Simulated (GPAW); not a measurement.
# H2 in line between two Na chains: converging a transmission, part 2 of 3

Wanted: a convergence study of zero-bias transport through H2 in line between two Na chains, with run times.

GPAW 26.7.0; GPAW LCAO, PAW setups; Landauer transmission from Green's functions with principal layers (ASE), zero bias.

So far, transmission at the Fermi level (one spin): step 2 (the reference run) 0.686; step 3 (varying the density threshold: conv = 0.1) 0.696; step 4 (varying the density threshold: conv = 0.01) 0.696; step 5 (density threshold: conv = 0.001) 0.687; step 6 (varying the density threshold: conv = 1e-06) 0.686.

## (9) Periods in a principal layer

Input file run.py:

```python
import json
import numpy as np
from ase import Atoms
from ase.transport.calculators import TransportCalculator
from gpaw import GPAW, FermiDirac
from gpaw.lcao.tools import get_lcao_hamiltonian
from scipy.linalg import eigh

# The junction with lead layers at both ends, along the third cell vector
device = Atoms(
    ['Na', 'Na', 'Na', 'Na', 'Na', 'Na', 'H', 'H', 'Na', 'Na', 'Na', 'Na', 'Na', 'Na'],
    positions=[
        [4.50000, 4.50000, 1.65000],
        [4.50000, 4.50000, 4.95000],
        [4.50000, 4.50000, 8.25000],
        [4.50000, 4.50000, 11.55000],
        [4.50000, 4.50000, 14.85000],
        [4.50000, 4.50000, 18.15000],
        [4.50000, 4.50000, 19.94570],
        [4.50000, 4.50000, 20.79570],
        [4.50000, 4.50000, 22.59140],
        [4.50000, 4.50000, 25.89140],
        [4.50000, 4.50000, 29.19140],
        [4.50000, 4.50000, 32.49140],
        [4.50000, 4.50000, 35.79140],
        [4.50000, 4.50000, 39.09140]],
    cell=[[9.0, 0.0, 0.0], [0.0, 9.0, 0.0], [0.0, 0.0, 40.7414]],
    pbc=True)

# One principal layer of the lead: the first 3 atoms of the device
lead = Atoms(
    ['Na', 'Na', 'Na'],
    positions=[
        [4.50000, 4.50000, 1.65000],
        [4.50000, 4.50000, 4.95000],
        [4.50000, 4.50000, 8.25000]],
    cell=[[9.0, 0.0, 0.0], [0.0, 9.0, 0.0], [0.0, 0.0, 9.9]],
    pbc=True)

settings = dict(mode='lcao', basis='dzp', xc='LDA', h=0.2,
                occupations=FermiDirac(0.1), maxiter=250,
                mixer=dict(beta=0.1, nmaxold=8, weight=100.0),
                convergence=dict(density=0.0001))
energies = np.arange(-2, 2 + 1e-9, 0.05)
eta = 0.0001
n1, n2 = 1, 1
# k and -k transmit alike, so half of the mesh across the current serves
mesh = [(i, j) for i in range(n1) for j in range(n2) if (i, j) <= (-i % n1, -j % n2)]
weights = np.array([1 if (i, j) == (-i % n1, -j % n2) else 2 for i, j in mesh]) / (n1 * n2)

# [... helper functions left out ...]
fermi_lead = ground_state(lead, (1, 1, 12), 'lead.txt')
fermi_device = ground_state(device, (1, 1, 2), 'device.txt')
# [... loop over the mesh left out, but for ...]
        # Shift the lead onto the potential of the device's first layer
        shift = ((H[:, 0, 0] - H0[:, 0, 0]) / S0[0, 0]).real.mean()
# [...]
kT = 8.617333e-5 * 77
bias = [0.1, 0.2, 0.5, 1.0, 1.5, 2.0]
# [... integrals and printing left out ...]
```

Command:

```
$ OMP_NUM_THREADS=1 OPENBLAS_NUM_THREADS=1 python run.py
```

The log of the run:

```text
basis functions: device 214, principal layer 51
Fermi level: lead -2.6222 eV, device -2.5371 eV; lead shifted by 0.0018 eV
largest coupling past the next layer 2.20e-03 eV, largest misfit of the first layer 0.012 eV
  E-E_F (eV)   T (one spin)  [channel counts left out]
    -2.000    4.0557e-10
    -1.950    4.0449e-10
    -1.900    4.0336e-10
    -1.850    4.0218e-10
    -1.800    4.0094e-10
    -1.750    3.9964e-10
    -1.700    3.9828e-10
    -1.650    3.9684e-10
    -1.600    3.9531e-10
    -1.550    3.9368e-10
    -1.500    3.9191e-10
    -1.450    3.8997e-10
    -1.400    3.8779e-10
    -1.350    3.8526e-10
    -1.300    3.8218e-10
    -1.250    3.7822e-10
[...]
1.650    6.4471e-01
     1.700    6.5553e-01
     1.750    6.6796e-01
     1.800    6.8250e-01
     1.850    2.3961e+00
     1.900    2.6324e+00
     1.950    2.7238e+00
     2.000    2.7730e+00
conductance at 77 K: 0.68444 G0 a cell; thermopower 0.5517 uV/K
current from the zero-bias T(E) at 0.1 V: 5.2968 uA
current from the zero-bias T(E) at 0.2 V: 10.561 uA
current from the zero-bias T(E) at 0.5 V: 25.897 uA
current from the zero-bias T(E) at 1.0 V: 49.567 uA
current from the zero-bias T(E) at 1.5 V: 72.214 uA
current from the zero-bias T(E) at 2.0 V: 86.024 uA
```

Elapsed: 64 s, on 1 thread of Arm Neoverse V1, shared host; peak memory 1.4 GiB.

This step gave:

| Quantity | Value |
| --- | --- |
| conductance | 0.6844 G₀ |
| largest coupling past the next principal layer | 0.002203 eV |
| largest misfit of the first principal layer | 0.01209 eV |
| shift that aligns the lead | 0.001754 eV |
| basis functions of a principal layer | 51 |
| transmission at the Fermi level (one spin) | 0.6848 |

One spin. The transmission, zone mean by energy, zero at the Fermi level:

energy (eV), transmission, zone mean and a bar:
```
    -2.00       0.00 
    -1.90       0.00 
    -1.80       0.00 
    -1.70       0.00 
    -1.55       0.00 
    -1.45       0.00 
    -1.35       0.00 
    -1.25       0.00 
    -1.15       0.00 
    -1.05       0.00 
    -0.90       0.00 
    -0.80       0.70 ########
    -0.70       0.60 ######
    -0.60       0.61 #######
    -0.50       0.61 #######
    -0.40       0.63 #######
    -0.25       0.67 #######
    -0.15       0.69 #######
    -0.05       0.69 #######
     0.00       0.68 #######
     0.05       0.67 #######
     0.15       0.64 #######
     0.25       0.61 #######
     0.40       0.57 ######
     0.50       0.56 ######
     0.60       0.56 ######
     0.70       0.56 ######
     0.80       0.57 ######
     0.90       0.57 ######
     1.05       0.58 ######
     1.15       0.58 ######
     1.25       0.59 ######
     1.35       0.60 ######
     1.45       0.61 #######
     1.55       0.63 #######
     1.70       0.66 #######
     1.80       0.68 #######
     1.90       2.63 ############################
     2.00       2.77 ##############################
```

Not self-consistent under bias; the bias window is split evenly. Table of current through one cell, from the zero-bias transmission by bias:

```
bias (V)  current through one cell, from the zero-bias transmission (μA)
   0.100                                                            5.30
   0.200                                                            10.6
   0.500                                                            25.9
   1.000                                                            49.6
   1.500                                                            72.2
   2.000                                                            86.0
```

The conductance, 0.684 G₀, lies 0.2 % below that of the base run. Couplings past the next layer reach 0.0022 eV, small for the conductance, though enough to leave ripples in T(E); the matrix elements of the cell's first layer differ from the bulk lead's by up to 0.012 eV. That layer keeps its own values in the calculation, and only beyond it is the lead taken as perfect.

## (10) Periods in a principal layer

run.py, as its differences from that of step 9:

```diff
@@ -29,5 +29,5 @@
 
-# One principal layer of the lead: the first 3 atoms of the device
+# One principal layer of the lead: the first 5 atoms of the device
 lead = Atoms(
-    ['Na', 'Na', 'Na'],
+    ['Na', 'Na', 'Na', 'Na', 'Na'],
     positions=[
@@ -35,4 +35,6 @@
         [4.50000, 4.50000, 4.95000],
-        [4.50000, 4.50000, 8.25000]],
-    cell=[[9.0, 0.0, 0.0], [0.0, 9.0, 0.0], [0.0, 0.0, 9.9]],
+        [4.50000, 4.50000, 8.25000],
+        [4.50000, 4.50000, 11.55000],
+        [4.50000, 4.50000, 14.85000]],
+    cell=[[9.0, 0.0, 0.0], [0.0, 9.0, 0.0], [0.0, 0.0, 16.5]],
     pbc=True)
@@ -51,3 +53,3 @@
 # [... helper functions left out ...]
-fermi_lead = ground_state(lead, (1, 1, 12), 'lead.txt')
+fermi_lead = ground_state(lead, (1, 1, 7), 'lead.txt')
 fermi_device = ground_state(device, (1, 1, 2), 'device.txt')
```

The log of the run:

```text
basis functions: device 214, principal layer 85
Fermi level: lead -2.6220 eV, device -2.5371 eV; lead shifted by 0.0018 eV
largest coupling past the next layer 2.39e-15 eV, largest misfit of the first layer 0.103 eV
  E-E_F (eV)   T (one spin)  [channel counts left out]
    -2.000    3.0689e-10
    -1.950    3.0547e-10
    -1.900    3.0400e-10
[...]
1.950    2.7242e+00
     2.000    2.7738e+00
conductance at 77 K: 0.68592 G0 a cell; thermopower 0.5626 uV/K
current from the zero-bias T(E) at 0.1 V: 5.3082 uA
current from the zero-bias T(E) at 0.2 V: 10.584 uA
current from the zero-bias T(E) at 0.5 V: 25.946 uA
current from the zero-bias T(E) at 1.0 V: 49.647 uA
current from the zero-bias T(E) at 1.5 V: 72.41 uA
current from the zero-bias T(E) at 2.0 V: 86.252 uA
```

Run time: 71 s. Hardware: 1 thread; peak memory 1.5 GiB.

The conductance equals that of the base run to 0.2 %. Couplings past the next layer reach 2.4e-15 eV, small enough to drop; the matrix elements of the cell's first layer differ from the bulk lead's by up to 0.10 eV. That layer keeps its own values in the calculation, and only beyond it is the lead taken as perfect.

## (11) Convergence in the periods in a principal layer

The runs and the base run on one axis.

This step: convergence of the conductance (GPAW 26.7.0).

Table of conductance by periods in a principal layer:

```
periods in a principal layer  conductance (G₀)
                       3.000             0.684
                       4.000             0.686
                       5.000             0.686
```

## (12) K-points along the junction cell: kz = 1

The junction cell repeats along the current in the SCF; more points there keep its states from feeling the period.

This step: GPAW LCAO, PAW setups; Landauer transmission from Green's functions with principal layers (ASE), zero bias (GPAW 26.7.0).

run.py, as its differences from that of step 10:

```diff
@@ -29,5 +29,5 @@
 
-# One principal layer of the lead: the first 5 atoms of the device
+# One principal layer of the lead: the first 4 atoms of the device
 lead = Atoms(
-    ['Na', 'Na', 'Na', 'Na', 'Na'],
+    ['Na', 'Na', 'Na', 'Na'],
     positions=[
@@ -36,5 +36,4 @@
         [4.50000, 4.50000, 8.25000],
-        [4.50000, 4.50000, 11.55000],
-        [4.50000, 4.50000, 14.85000]],
-    cell=[[9.0, 0.0, 0.0], [0.0, 9.0, 0.0], [0.0, 0.0, 16.5]],
+        [4.50000, 4.50000, 11.55000]],
+    cell=[[9.0, 0.0, 0.0], [0.0, 9.0, 0.0], [0.0, 0.0, 13.2]],
     pbc=True)
@@ -53,4 +52,4 @@
 # [... helper functions left out ...]
-fermi_lead = ground_state(lead, (1, 1, 7), 'lead.txt')
-fermi_device = ground_state(device, (1, 1, 2), 'device.txt')
+fermi_lead = ground_state(lead, (1, 1, 9), 'lead.txt')
+fermi_device = ground_state(device, (1, 1, 1), 'device.txt')
 # [... loop over the mesh left out, but for ...]
```

The log of the run:

```text
basis functions: device 214, principal layer 68
Fermi level: lead -2.6222 eV, device -2.5231 eV; lead shifted by -0.0072 eV
largest coupling past the next layer 2.46e-11 eV, largest misfit of the first layer 0.021 eV
  E-E_F (eV)   T (one spin)  [channel counts left out]
    -2.000    3.0599e-10
    -1.950    3.0457e-10
    -1.900    3.0309e-10
    -1.850    3.0156e-10
    -1.800    2.9998e-10
    -1.750    2.9833e-10
    -1.700    2.9661e-10
    -1.650    2.9481e-10
    -1.600    2.9291e-10
    -1.550    2.9088e-10
    -1.500    2.8869e-10
    -1.450    2.8630e-10
    -1.400    2.8361e-10
    -1.350    2.8051e-10
    -1.300    2.7679e-10
    -1.250    2.7209e-10
[...]
1.650    6.4537e-01
     1.700    6.5655e-01
     1.750    6.6949e-01
     1.800    1.0973e+00
     1.850    2.4834e+00
     1.900    2.6541e+00
     1.950    2.7356e+00
     2.000    2.7801e+00
conductance at 77 K: 0.67712 G0 a cell; thermopower 0.5948 uV/K
current from the zero-bias T(E) at 0.1 V: 5.2405 uA
current from the zero-bias T(E) at 0.2 V: 10.451 uA
current from the zero-bias T(E) at 0.5 V: 25.647 uA
current from the zero-bias T(E) at 1.0 V: 49.18 uA
current from the zero-bias T(E) at 1.5 V: 72.004 uA
current from the zero-bias T(E) at 2.0 V: 88.771 uA
```

Run time: 54 s. Hardware: 1 thread; peak memory 1.4 GiB.

This step gave:

```
conductance                                    : 0.6771 G₀
largest coupling past the next principal layer : 2.46e-11 eV
largest misfit of the first principal layer    : 0.02122 eV
shift that aligns the lead                     : -0.007215 eV
basis functions of a principal layer           : 68
transmission at the Fermi level (one spin)     : 0.6775
```

One spin. The transmission, zone mean by energy, zero at the Fermi level:

```
energy (eV)  transmission, zone mean
      -2.00                  3.1e-10
      -1.85                  3.0e-10
      -1.70                  3.0e-10
      -1.60                  2.9e-10
      -1.45                  2.9e-10
      -1.30                  2.8e-10
      -1.15                  2.6e-10
      -1.05                  2.2e-10
      -0.90                   4.2e-9
      -0.85                    0.933
      -0.75                    0.611
      -0.60                    0.624
      -0.50                    0.621
      -0.35                    0.643
      -0.20                    0.681
      -0.05                    0.686
       0.00                    0.678
       0.05                    0.665
       0.20                    0.616
       0.35                    0.576
       0.50                    0.558
       0.60                    0.557
       0.75                    0.562
       0.90                    0.571
       1.05                    0.579
       1.15                    0.585
       1.30                    0.596
       1.45                    0.612
       1.60                    0.636
       1.70                    0.657
       1.85                     2.48
       2.00                     2.78
```

Not self-consistent under bias; the bias window is split evenly. The current through one cell, from the zero-bias transmission by bias:

```
bias (V)  current through one cell, from the zero-bias transmission (μA)
   0.100                                                            5.24
   0.200                                                            10.5
   0.500                                                            25.6
   1.000                                                            49.2
   1.500                                                            72.0
   2.000                                                            88.8
```

The conductance, 0.677 G₀, lies 1.3 % below that of the base run.

## (13) K-points along the junction cell: kz = 6

run.py, as its differences from that of step 12:

```diff
@@ -53,3 +53,3 @@
 fermi_lead = ground_state(lead, (1, 1, 9), 'lead.txt')
-fermi_device = ground_state(device, (1, 1, 1), 'device.txt')
+fermi_device = ground_state(device, (1, 1, 6), 'device.txt')
 # [... loop over the mesh left out, but for ...]
```

The log of the run:

```text
basis functions: device 214, principal layer 68
Fermi level: lead -2.6222 eV, device -2.5368 eV; lead shifted by 0.0013 eV
largest coupling past the next layer 2.46e-11 eV, largest misfit of the first layer 0.022 eV
  E-E_F (eV)   T (one spin)  [channel counts left out]
    -2.000    3.0685e-10
    -1.950    3.0543e-10
    -1.900    3.0396e-10
    -1.850    3.0245e-10
    -1.800    3.0087e-10
    -1.750    2.9924e-10
    -1.700    2.9753e-10
    -1.650    2.9574e-10
    -1.600    2.9385e-10
    -1.550    2.9185e-10
    -1.500    2.8969e-10
    -1.450    2.8733e-10
    -1.400    2.8469e-10
    -1.350    2.8167e-10
    -1.300    2.7807e-10
    -1.250    2.7357e-10
[...]
1.650    6.4471e-01
     1.700    6.5562e-01
     1.750    6.6816e-01
     1.800    6.8284e-01
     1.850    2.4004e+00
     1.900    2.6346e+00
     1.950    2.7252e+00
     2.000    2.7742e+00
conductance at 77 K: 0.68574 G0 a cell; thermopower 0.5638 uV/K
current from the zero-bias T(E) at 0.1 V: 5.3069 uA
current from the zero-bias T(E) at 0.2 V: 10.581 uA
current from the zero-bias T(E) at 0.5 V: 25.941 uA
current from the zero-bias T(E) at 1.0 V: 49.64 uA
current from the zero-bias T(E) at 1.5 V: 72.398 uA
current from the zero-bias T(E) at 2.0 V: 86.24 uA
```

It took 87 s on 1 thread; peak memory 1.4 GiB.

Numbers from this step:

```
conductance                                 : 0.6857 G₀
largest misfit of the first principal layer : 0.02217 eV
shift that aligns the lead                  : 0.001301 eV
transmission at the Fermi level (one spin)  : 0.6862
```

One spin. The transmission, zone mean by energy, zero at the Fermi level:

```
energy (eV)  transmission, zone mean
      -2.00                  3.1e-10
      -1.85                  3.0e-10
      -1.70                  3.0e-10
      -1.60                  2.9e-10
      -1.45                  2.9e-10
      -1.30                  2.8e-10
      -1.15                  2.6e-10
      -1.05                  2.2e-10
      -0.90                   1.8e-9
      -0.75                    0.607
      -0.60                    0.618
      -0.50                    0.623
      -0.35                    0.648
      -0.20                    0.687
      -0.05                    0.694
       0.00                    0.686
       0.05                    0.674
       0.20                    0.624
       0.35                    0.581
       0.50                    0.561
       0.60                    0.559
       0.75                    0.564
       0.90                    0.572
       1.05                    0.580
       1.15                    0.585
       1.30                    0.596
       1.45                    0.612
       1.60                    0.635
       1.70                    0.656
       1.85                     2.40
       2.00                     2.77
```

Not self-consistent under bias; the bias window is split evenly. Current through one cell, from the zero-bias transmission against bias:

```
bias (V)  current through one cell, from the zero-bias transmission (μA)
   0.100                                                            5.31
   0.200                                                            10.6
   0.500                                                            25.9
   1.000                                                            49.6
   1.500                                                            72.4
   2.000                                                            86.2
```

The conductance equals that of the base run to 0.2 %.

## (14) Convergence in the k-points along the junction cell

The runs and the base run on one axis.

This step: convergence of the conductance (GPAW 26.7.0).

Conductance against k-points along the junction cell:

```
k-points along the junction cell  conductance (G₀)
                            1.00             0.677
                            2.00             0.686
                            6.00             0.686
```

(Part 2 of 3 ends here.)

[Logs are printed without paths, hosts, clocks, repeated set-up lines and the standing remarks that a program may print on its own settings, such as how far it seeks lower states.]

[Hosts, paths, dates, database ids (printed as entryN), source tags and the programs' standing remarks are cut or masked in the printed files.]
